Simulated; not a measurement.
# How settings change the result for amorphous Si0.5Ge0.5 (532 atoms), part 3 of 4

Aim: see how far forces, energy and pressure of amorphous Si0.5Ge0.5 (532 atoms) move when the settings change, and what each change costs. A setting counts as converged where the r.m.s. difference of forces stays under 1 % of the r.m.s. force.

Kohn-Sham DFT, PBE, PAW (set soft_1), plane waves.

The cell: 266 Si and 266 Ge. The quench rate of 100 K/ps far exceeds what a furnace or splat quench reaches. The starting topology of bonds comes from the classical model. The Brillouin zone is sampled at Γ only, in a cell whose shortest periodic width is 23 Å.

So far. Step 8 (Functional revPBE): Forces differ from the reference by 13 meV/Å r.m.s., 2.9 % of their size; the pressure by +1.1 GPa. Step 9 (Spin polarised): Forces differ from the reference by 0.002 meV/Å r.m.s., 4.0e-4 % of their size. It took 42 s and 22 cycles; the reference's time can't be set against it, since the two runs asked for unlike analyses. The run ended on the unpolarised solution; from a start without moments that doesn't show that none is preferred.

### Step 10. Functional r2SCAN (500 eV)

The meta-GGA r2SCAN uses the kinetic energy density as well as the density and its gradient. Besides, the cutoff goes from 420 to 500 eV.

This step: Kohn-Sham DFT, r2SCAN, PAW (set soft_1), plane waves.

input.yaml

```yaml
crystal:
  lattice:
    - [22.5744, 0.0, 0.0]
    - [0.0, 22.5744, 0.0]
    - [0.0, 0.0, 22.5744]
  atoms:
    [... the 532 atom lines of step 2 ...]
kpoints:
  mp_grid: { grid: [1, 1, 1] }
hamiltonian:
  xc: r2scan
  pseudopotentials: { kind: paw, paw: { folder: soft_1 } }
scf:
  occupations: { method: gaussian, width: 0.05 }
output:
  forces: true
  stress: true
  populations: intrinsic
  dos:
    method: { smearing: { sigma: 0.1 } }
    de: 0.1
    projected: { site_lists: { Ge: [Ge], Si: [Si] } }
  eigenvalues: true
```

The run is started by

```
dft run input.yaml --threads 32 --pin off --max-ram 92160MiB --backend cuda --events-out ev --progress --plain --runs-dir out --max-vram 78GiB
```

Numbers of over 12 decimals in the logs are rounded to 6 here.

Log:

```text
projector tables: rebuilt, as memory chose (as under --projector-tables rebuilt)
[...]
GPU FFT provider: cuFFT
GPU libraries: cuBLAS 13.8.1, cuFFT 12.4.0, cuSOLVER 12.3.2
[...]
Crystal: 532 atoms, lattice volume = 11503.994 Å³
Basis set: ecut = 500 eV, 292427 PW (Γ), exchange–correlation on 720×720×720 points (64 copies of the dense FFT grid, shifted against one another)
Bands: 2926, of which v1, the nominal top of the filled ones, is band 2394 counted from 1 (2393 counted from 0)
Symmetry: 1 space group operations
[...]
k-points: 1
[...]
GPU buffer pool allocated for 5832000 grid points (all kernels)
[...]
SCF iter   1: F=—  HF=-1314361.752724 eV  |F-HF|=—  |Δ(HF+E_count)|=         —  Δρ=3.64e-2  dr2=4.28e2  dr2_τ=2.09e0  ethr=3.10e-3  ⟨swp⟩=6.0  Hψ=11496  notcnv=0  defer=311
[...]
SCF iter  13: F=—  HF=-1314352.236797 eV  |F-HF|=—  |Δ(HF+E_count)|=   7.08e-8  Δρ=7.68e-7  dr2=2.28e-7  dr2_τ=5.50e-10  ethr=2.50e-11  ⟨swp⟩=2.0  Hψ=4456  notcnv=0  defer=482
SCF iter  14: F=-1314352.236797 eV  HF=-1314352.236797 eV  |F-HF|=3.91e-8  |Δ(HF+E_count)|=  4.66e-10  Δρ=3.63e-7  dr2=5.25e-8  dr2_τ=1.73e-10  ethr=2.09e-12  ⟨swp⟩=12.0  Hψ=14096  notcnv=0
SCF 1 converged in 14 iterations: F = -1314352.236797 eV  dr2 = 5.25e-8
[...]
SCF converged after 14 iterations
Free energy (F): -1314352.236797 eV
[...]
Internal energy: -1314351.993374 eV  (E = F + TS)
E sigma→0 (E₀):  -1314352.115086 eV
Entropy (-TS):   -0.243423 eV (-0.458 meV/atom)
Fermi energy:    7.241277 eV
[...]
Σ components = -1314352.236797   (vs F -1314352.236797, Δ=0.00e0)
--- Forces (eV/Å), atoms counted from 1 ---
[... 532 lines of forces left out ...]
  max |Σ_I F_I| component: 2.88e-5 eV/Å
--- Stress (GPa, compression-positive) ---
        0.280580      -0.041409       0.051985
       -0.041409      -0.554111       0.233028
        0.051985       0.233028      -1.815540
  P = ⅓ Tr σ = -0.6964 GPa (-6.964 kbar)
--- Band table (eV) ---
[... left out ...]
--- intrinsic populations: 532 sites ---
  site symbol       q [e]
[... 532 lines, one an atom, left out ...]
  spilling = -0.000000 (of n_electrons = 4788.000000)
```

Wall time 58 s (1 × NVIDIA GB200 with 32 threads of Arm Neoverse V2, shared host); peak memory 9.7 GiB.

That memory is the host's; the program planned up to 65.5 GiB on the GPU.

Forces differ from the reference by 91 meV/Å r.m.s., 21 % of their size; the pressure by -2.0 GPa. It took 58 s and 14 cycles; the reference's time can't be set against it, since the two runs asked for unlike analyses.

### Step 11. Support functions high

With localised support functions most steps grow linearly with size, though the diagonalisation grows faster unless the density matrix is cut; this run measures error and cost at this size.

This step: Kohn-Sham DFT, PBE, PAW (set soft_1), localised support functions (high).

input.yaml, the sections that differ from step 10:

```yaml
hamiltonian:
  xc: pbe
  pseudopotentials: { kind: paw, paw: { folder: soft_1 } }
scf:
  occupations: { method: gaussian, width: 0.05 }
  eigensolver: { kind: { support_functions: { accuracy: high } } }
  mixing: { beta: 0.2 }
  max_iter: 150
output:
  forces: true
  stress: true
  populations: true
  dos:
    method: { smearing: { sigma: 0.08 } }
    de: 0.1
    projected: { site_lists: { Ge: [Ge], Si: [Si] } }
  eigenvalues: true
# crystal, kpoints: as in step 10
```

Log:

```text
[...]
GPU FFT provider: cuFFT
GPU libraries: cuBLAS 13.8.1, cuFFT 12.4.0, cuSOLVER 12.3.2
[...]
Crystal: 532 atoms, lattice volume = 11503.994 Å³
Basis set: ecut = 420 eV, 225055 PW (Γ), exchange–correlation on 320×320×320 points (8 copies of the dense FFT grid, shifted against one another)
Bands: 2873, of which v1, the nominal top of the filled ones, is band 2394 counted from 1 (2393 counted from 0)
Symmetry: 1 space group operations
k-points: 1
[...]
GPU buffer pool allocated for 4096000 grid points (all kernels)
[...]
SCF iter   1: F=—  HF=-1311274.573157 eV  |F-HF|=—  |Δ(HF+E_count)|=         —  Δρ=3.22e-2  dr2=4.13e2  ethr=1.00e-1
[...]
SCF iter  25: F=—  HF=-1311411.387095 eV  |F-HF|=—  |Δ(HF+E_count)|=   8.78e-4  Δρ=2.81e-6  dr2=1.32e-6  ethr=9.75e-12  κ⁻¹=7.1e-2(r=2)
SCF iter  26: F=-1311411.387808 eV  HF=-1311411.387807 eV  |F-HF|=7.74e-7  |Δ(HF+E_count)|=   7.12e-4  Δρ=2.08e-6  dr2=8.24e-7  ethr=9.75e-12
SCF 1 converged in 26 iterations: F = -1311411.411921 eV  dr2 = 8.24e-7
[...]
SCF converged after 26 iterations
[...]
Free energy (F): -1311411.411921 eV
[...]
Internal energy: -1311411.143244 eV  (E = F + TS)
E sigma→0 (E₀):  -1311411.277582 eV
Entropy (-TS):   -0.268677 eV (-0.505 meV/atom)
Fermi energy:    7.290036 eV
[...]
Σ components = -1311411.411921   (vs F -1311411.411921, Δ=0.00e0)
--- Forces (eV/Å), atoms counted from 1 ---
[... 532 lines of forces left out ...]
  max |Σ_I F_I| component: 1.36e-3 eV/Å
--- Stress (GPa, compression-positive) ---
        2.102806      -0.017358       0.007773
       -0.017358       1.333560       0.211055
        0.007773       0.211055       0.311608
  P = ⅓ Tr σ = 1.2493 GPa (12.493 kbar)
--- Band table (eV) ---
[... left out ...]
--- Löwdin populations: 532 sites ---
  site symbol       q [e]
[... 532 lines, one an atom, left out ...]
  spilling = 0.004701 (of n_electrons = 4788.000000)
```

The job ended after 53 s (1 × NVIDIA GB200 with 32 threads; peak memory 6 GiB).

That memory is the host's; the program planned up to 21.1 GiB on the GPU.

The program notes that the correction for the support functions is uncertain.

Keys that differ from the reference: support_functions.accuracy = "high", scf.max_iter = 150 and scf.mixing.beta = 0.2.

Forces differ from the reference by 0.16 meV/Å r.m.s., 0.036 % of their size, well within a tolerance of 1 %; the energy by -0.60 meV/atom. It took 53 s and 26 cycles; the reference's time can't be set against it, since the two runs asked for unlike analyses.

### Step 12. Cutoff 200 eV

The basis is cut, and this run measures the price in accuracy. It goes from 420 to 200 eV.

This step: Kohn-Sham DFT, PBE, PAW (set soft_1), plane waves.

input.yaml, the sections that differ from step 11:

```yaml
scf:
  occupations: { method: gaussian, width: 0.05 }
output:
  forces: true
  stress: true
  populations: true
  dos:
    method: { smearing: { sigma: 0.1 } }
    de: 0.1
    projected: { site_lists: { Ge: [Ge], Si: [Si] } }
  eigenvalues: true
basis:
  ecutwfc: "200 eV"
# crystal, kpoints, hamiltonian: as in step 11
```

Log:

```text
Warning: basis.ecutwfc = 200 eV is below the records' recommended 420 eV, and the density's cutoff is lower with it unless basis.ecutrho_ratio is high enough to keep the records' density cutoff: compare with a run at a higher cutoff
[...]
GPU FFT provider: cuFFT
GPU libraries: cuBLAS 13.8.1, cuFFT 12.4.0, cuSOLVER 12.3.2
[...]
Crystal: 532 atoms, lattice volume = 11503.994 Å³
Basis set: ecut = 200 eV, 73885 PW (Γ), exchange–correlation on 216×216×216 points (8 copies of the dense FFT grid, shifted against one another)
Bands: 2926, of which v1, the nominal top of the filled ones, is band 2394 counted from 1 (2393 counted from 0)
Symmetry: 1 space group operations
[...]
k-points: 1
[...]
GPU buffer pool allocated for 1259712 grid points (all kernels)
[...]
SCF iter   1: F=—  HF=-1310653.206305 eV  |F-HF|=—  |Δ(HF+E_count)|=         —  Δρ=3.95e-2  dr2=5.89e2  ethr=3.10e-3  ⟨swp⟩=6.0  Hψ=11191  notcnv=0  defer=154
[...]
SCF iter  14: F=-1310344.721678 eV  HF=-1310344.721678 eV  |F-HF|=2.68e-8  |Δ(HF+E_count)|=   1.61e-8  Δρ=3.57e-7  dr2=3.83e-8  ethr=2.09e-12  ⟨swp⟩=12.0  Hψ=12481  notcnv=0
SCF 1 converged in 14 iterations: F = -1310344.721678 eV  dr2 = 3.83e-8
[...]
SCF converged after 14 iterations
Free energy (F): -1310344.721678 eV
[...]
Internal energy: -1310344.457773 eV  (E = F + TS)
E sigma→0 (E₀):  -1310344.589725 eV
Entropy (-TS):   -0.263905 eV (-0.496 meV/atom)
Fermi energy:    7.247944 eV
[...]
--- Forces (eV/Å), atoms counted from 1 ---
[... 532 lines of forces left out ...]
  max |Σ_I F_I| component: 1.23e-3 eV/Å
--- Stress (GPa, compression-positive) ---
        2.951692       0.011717      -0.008860
        0.011717       2.147415       0.183126
       -0.008860       0.183126       1.195603
  P = ⅓ Tr σ = 2.0982 GPa (20.982 kbar)
--- Band table (eV) ---
[... left out ...]
--- Löwdin populations: 532 sites ---
  site symbol       q [e]
[... 532 lines, one an atom, left out ...]
  spilling = 0.004912 (of n_electrons = 4788.000000)
```

Wall time 14 s (1 × NVIDIA GB200 with 32 threads); peak memory 3.6 GiB; 31 s of CPU time.

That memory is the host's; the program planned up to 26.2 GiB on the GPU.

The program notes that the cutoff lies under the one recommended for these potentials.

Forces differ from the reference by 52 meV/Å r.m.s., 12 % of their size, far over a tolerance of 1 %; the energy by +2004 meV/atom and the pressure by +0.84 GPa. The setting is coarser than the default on purpose.

### Step 13. Other settings

Changed here: crystal.symmetry.detect = false, hamiltonian.dispersion = "d4" and scf.convergence.dr2_threshold = 0.0001.

This step: Kohn-Sham DFT, PBE+D4, PAW (set soft_1), plane waves.

input.yaml

```yaml
crystal:
  lattice:
    - [22.5744, 0.0, 0.0]
    - [0.0, 22.5744, 0.0]
    - [0.0, 0.0, 22.5744]
  atoms:
    [... the 532 atom lines of step 2 ...]
  symmetry: { detect: false }
kpoints:
  mp_grid: { grid: [1, 1, 1] }
hamiltonian:
  xc: pbe
  dispersion: d4
  pseudopotentials: { kind: paw, paw: { folder: soft_1 } }
scf:
  occupations: { method: gaussian, width: 0.05 }
  convergence: { dr2_threshold: 0.0001 }
output:
  forces: true
  stress: true
  populations: true
  dos:
    method: { smearing: { sigma: 0.08 } }
    de: 0.1
    projected: { site_lists: { Ge: [Ge], Si: [Si] } }
  eigenvalues: true
```

Log:

```text
Warning: scf.convergence.dr2_threshold = 1e-4 eV is looser than this run's default, which is 1e-7 eV or tighter. The error in the forces grows as the threshold's square root, so leave the key out unless less accurate forces are enough
Warning: output.stress: scf.convergence.dr2_threshold = 1e-4 eV is looser than the 1.08e-8 eV advised for a printed stress (1e-10 eV for each atom of the cell: 532, of which 108 are counted). What an SCF threshold leaves in a stress goes as its square root, and in the free energy as the threshold itself, and one threshold admits the most on a small cell: [...]
[...]
GPU FFT provider: cuFFT
GPU libraries: cuBLAS 13.8.1, cuFFT 12.4.0, cuSOLVER 12.3.2
[...]
Crystal: 532 atoms, lattice volume = 11503.994 Å³
Basis set: ecut = 420 eV, 225055 PW (Γ), exchange–correlation on 320×320×320 points (8 copies of the dense FFT grid, shifted against one another)
Bands: 2926, of which v1, the nominal top of the filled ones, is band 2394 counted from 1 (2393 counted from 0)
Symmetry: 1 space group operations
k-points: 1
[...]
GPU buffer pool allocated for 4096000 grid points (all kernels)
[...]
SCF iter   1: F=—  HF=-1311634.703626 eV  |F-HF|=—  |Δ(HF+E_count)|=         —  Δρ=3.60e-2  dr2=5.37e2  ethr=3.10e-3  ⟨swp⟩=6.0  Hψ=12837  notcnv=0  defer=298
[...]
SCF iter  13: F=-1311584.124450 eV  HF=-1311584.124467 eV  |F-HF|=1.72e-5  |Δ(HF+E_count)|=   2.36e-5  Δρ=8.95e-6  dr2=5.59e-5  ethr=2.09e-9  ⟨swp⟩=11.0  Hψ=15485  notcnv=0
[...]
SCF 1 converged in 13 iterations: F = -1311584.124450 eV  dr2 = 5.59e-5
[...]
SCF converged after 13 iterations
Free energy (F): -1311584.124450 eV
[...]
Internal energy: -1311583.855654 eV  (E = F + TS)
E sigma→0 (E₀):  -1311583.990052 eV
Entropy (-TS):   -0.268795 eV (-0.505 meV/atom)
Fermi energy:    7.290332 eV
[...]
--- Forces (eV/Å), atoms counted from 1 ---
[... 532 lines of forces left out ...]
  max |Σ_I F_I| component: 1.01e-3 eV/Å
--- Stress (GPa, compression-positive) ---
        0.103452      -0.031837       0.017008
       -0.031837      -0.643219       0.196970
        0.017008       0.196970      -1.657855
  P = ⅓ Tr σ = -0.7325 GPa (-7.325 kbar)
--- Band table (eV) ---
[... left out ...]
--- Löwdin populations: 532 sites ---
  site symbol       q [e]
[... 532 lines, one an atom, left out ...]
  spilling = 0.004699 (of n_electrons = 4788.000000)
```

Wall time 27 s (1 × NVIDIA GB200 with 32 threads); peak memory 7.7 GiB; 87 s of CPU time.

That memory is the host's; the program planned up to 68.1 GiB on the GPU.

The program notes that the SCF threshold is loose for forces and the SCF threshold is loose for the stress.

Forces differ from the reference by 47 meV/Å r.m.s., 11 % of their size; the pressure by -2.0 GPa. The program warns that the dispersion model switches parameters near this geometry, so part of the change in forces and pressure may be an artefact. The model changes along with numerical settings, so these numbers mix the two.

Runs without a result: k-mesh 2×2×2 (refused); k-mesh 2×2×2 (refused).

### Step 14. All settings compared

Each row is set against the plane-wave reference (Kohn-Sham DFT, PBE, PAW (set soft_1), plane waves; r.m.s. force component 0.436 eV/Å). Energies are set beside the reference only for runs with its functional, potentials and electron count. The program adds a Pulay correction for the finite basis to its stress, so pressure follows the cutoff otherwise than in a code without one. Times are for 1 × NVIDIA GB200 with 32 threads of Arm Neoverse V2, shared host. The reference's time includes grids, which some other runs skip.

| run | Δ force, r.m.s. (meV/Å) | share of r.m.s. force (%) | Δ energy (meV/atom) | Δ pressure (GPa) | cycles | time | host memory (GiB) |
| --- | --- | --- | --- | --- | --- | --- | --- |
| reference | - | - | - | - | 19 | 28 s | 7.6 |
| support functions low | 0.408 | 0.0937 | -0.836 | 0.0071 | 17 | 20 s | 4.0 |
| cutoff 600 eV | 0.105 | 0.024 | -0.485 | -0.0042 | 13 | 46 s | 12 |
| dispersion D3(BJ) ‡ | 31.6 | 7.24 | - | -2.02 | 19 | 26 s | 7.8 |
| functional revPBE | 12.6 | 2.89 | - | 1.10 | 19 | 29 s | 7.7 |
| spin polarised § | 0.002 | 4.0e-4 | 0 | 0 | 22 | 42 s | 7.8 |
| functional r2SCAN (500 eV) | 91.1 | 20.9 | - | -1.95 | 14 | 58 s | 9.7 |
| support functions high | 0.158 | 0.0363 | -0.604 | -0.0047 | 26 | 53 s | 6.0 |
| cutoff 200 eV | 51.7 | 11.9 | 2004 | 0.844 | 14 | 14 s | 3.6 |
| crystal.symmetry.detect = false, hamiltonian.dispersion = "d4" and scf.convergence.dr2_threshold = 0.0001 ‡ | 47.1 | 10.8 | - | -1.99 | 13 | 27 s | 7.7 |

‡ The program warns that the dispersion model switches parameters near this geometry, so part of these differences may be an artefact. § No starting moments were typed, so this run doesn't test for magnetism.

### Step 15. What the reference run shows

The comparisons rest on this run, so its electronic structure is set out here.

Neighbours are counted within 2.98 Å (Ge-Ge), 2.93 Å (Ge-Si), 2.88 Å (Si-Si).

Length of the force by element and coordination:

| element | coordination | atoms | mean length of the force (eV/Å) | spread | least | most |
| --- | --- | --- | --- | --- | --- | --- |
| Ge | all | 266 | 0.690 | 0.303 | 0.124 | 1.82 |
| Ge | 3 | 2 | 0.752 | 0.246 | 0.506 | 0.998 |
| Ge | 4 | 196 | 0.711 | 0.312 | 0.124 | 1.82 |
| Ge | 5 | 64 | 0.619 | 0.268 | 0.124 | 1.15 |
| Ge | 6 | 4 | 0.760 | 0.176 | 0.472 | 0.922 |
| Si | all | 266 | 0.694 | 0.302 | 0.0806 | 1.91 |
| Si | 3 | 5 | 0.493 | 0.164 | 0.257 | 0.746 |
| Si | 4 | 191 | 0.698 | 0.315 | 0.125 | 1.91 |
| Si | 5 | 67 | 0.705 | 0.269 | 0.0806 | 1.56 |
| Si | 6 | 3 | 0.496 | 0.142 | 0.321 | 0.668 |

Intrinsic-atomic-orbital charges by element and coordination:

| element | coordination | atoms | mean charge (e) | spread | least | most |
| --- | --- | --- | --- | --- | --- | --- |
| Ge | all | 266 | -0.0435 | 0.0342 | -0.143 | 0.0331 |
| Ge | 3 | 2 | -0.0284 | 0.0253 | -0.0537 | -0.0031 |
| Ge | 4 | 196 | -0.0389 | 0.0333 | -0.143 | 0.0331 |
| Ge | 5 | 64 | -0.0573 | 0.0333 | -0.129 | 0.0125 |
| Ge | 6 | 4 | -0.057 | 0.0331 | -0.0984 | -0.0067 |
| Si | all | 266 | 0.0435 | 0.0336 | -0.0344 | 0.143 |
| Si | 3 | 5 | 0.0455 | 0.0235 | 0.0093 | 0.0789 |
| Si | 4 | 191 | 0.0478 | 0.0341 | -0.0276 | 0.143 |
| Si | 5 | 67 | 0.0316 | 0.0297 | -0.0344 | 0.102 |
| Si | 6 | 3 | 0.0275 | 0.0243 | 0.0017 | 0.06 |

Density of states as counts of states in windows of 1 eV (from the Fermi level), total and some projections:

| from (eV) | to (eV) | total | Si p | Ge p | Si s | Ge s |
| --- | --- | --- | --- | --- | --- | --- |
| -14 | -13 | 0.0 | 0.0 | 0.0 | 0.0 | 0.0 |
| -13 | -12 | 32.8 | 2.5 | 2.6 | 11.1 | 16.4 |
| -12 | -11 | 101.6 | 12.6 | 12.4 | 29.2 | 46.7 |
| -11 | -10 | 140.2 | 20.4 | 19.4 | 39.5 | 59.9 |
| -10 | -9 | 158.9 | 24.6 | 23.8 | 48.3 | 61.1 |
| -9 | -8 | 146.2 | 25.5 | 23.8 | 45.0 | 51.0 |
| -8 | -7 | 135.1 | 28.4 | 25.4 | 40.1 | 40.2 |
| -7 | -6 | 136.2 | 33.3 | 31.0 | 37.6 | 33.1 |
| -6 | -5 | 138.6 | 41.3 | 38.2 | 33.1 | 24.9 |
| -5 | -4 | 152.6 | 62.8 | 57.3 | 17.9 | 13.0 |
| -4 | -3 | 256.2 | 117.9 | 111.6 | 13.2 | 11.0 |
| -3 | -2 | 291.6 | 133.2 | 132.4 | 11.8 | 10.5 |
| -2 | -1 | 258.4 | 115.1 | 119.2 | 10.2 | 9.6 |
| -1 | 0 | 185.6 | 75.5 | 80.5 | 11.7 | 12.2 |
| 0 | 1 | 181.1 | 67.3 | 67.1 | 17.6 | 18.3 |
| 1 | 2 | 232.8 | 80.7 | 80.0 | 25.3 | 23.0 |
| 2 | 3 | 288.4 | 99.0 | 99.7 | 26.5 | 21.5 |

Between -26 and -14 eV lie 2660 more states.

Not all projections were asked for or kept, so they needn't add up to the total.

(Part 3 of 4 ends here.)

[Logs are printed without paths, hosts, clocks, repeated set-up lines and the standing remarks that a program may print on its own settings, such as how far it seeks lower states.]

[Hosts, paths, dates, database ids (printed as entryN), source tags and the programs' standing remarks are cut or masked in the printed files.]
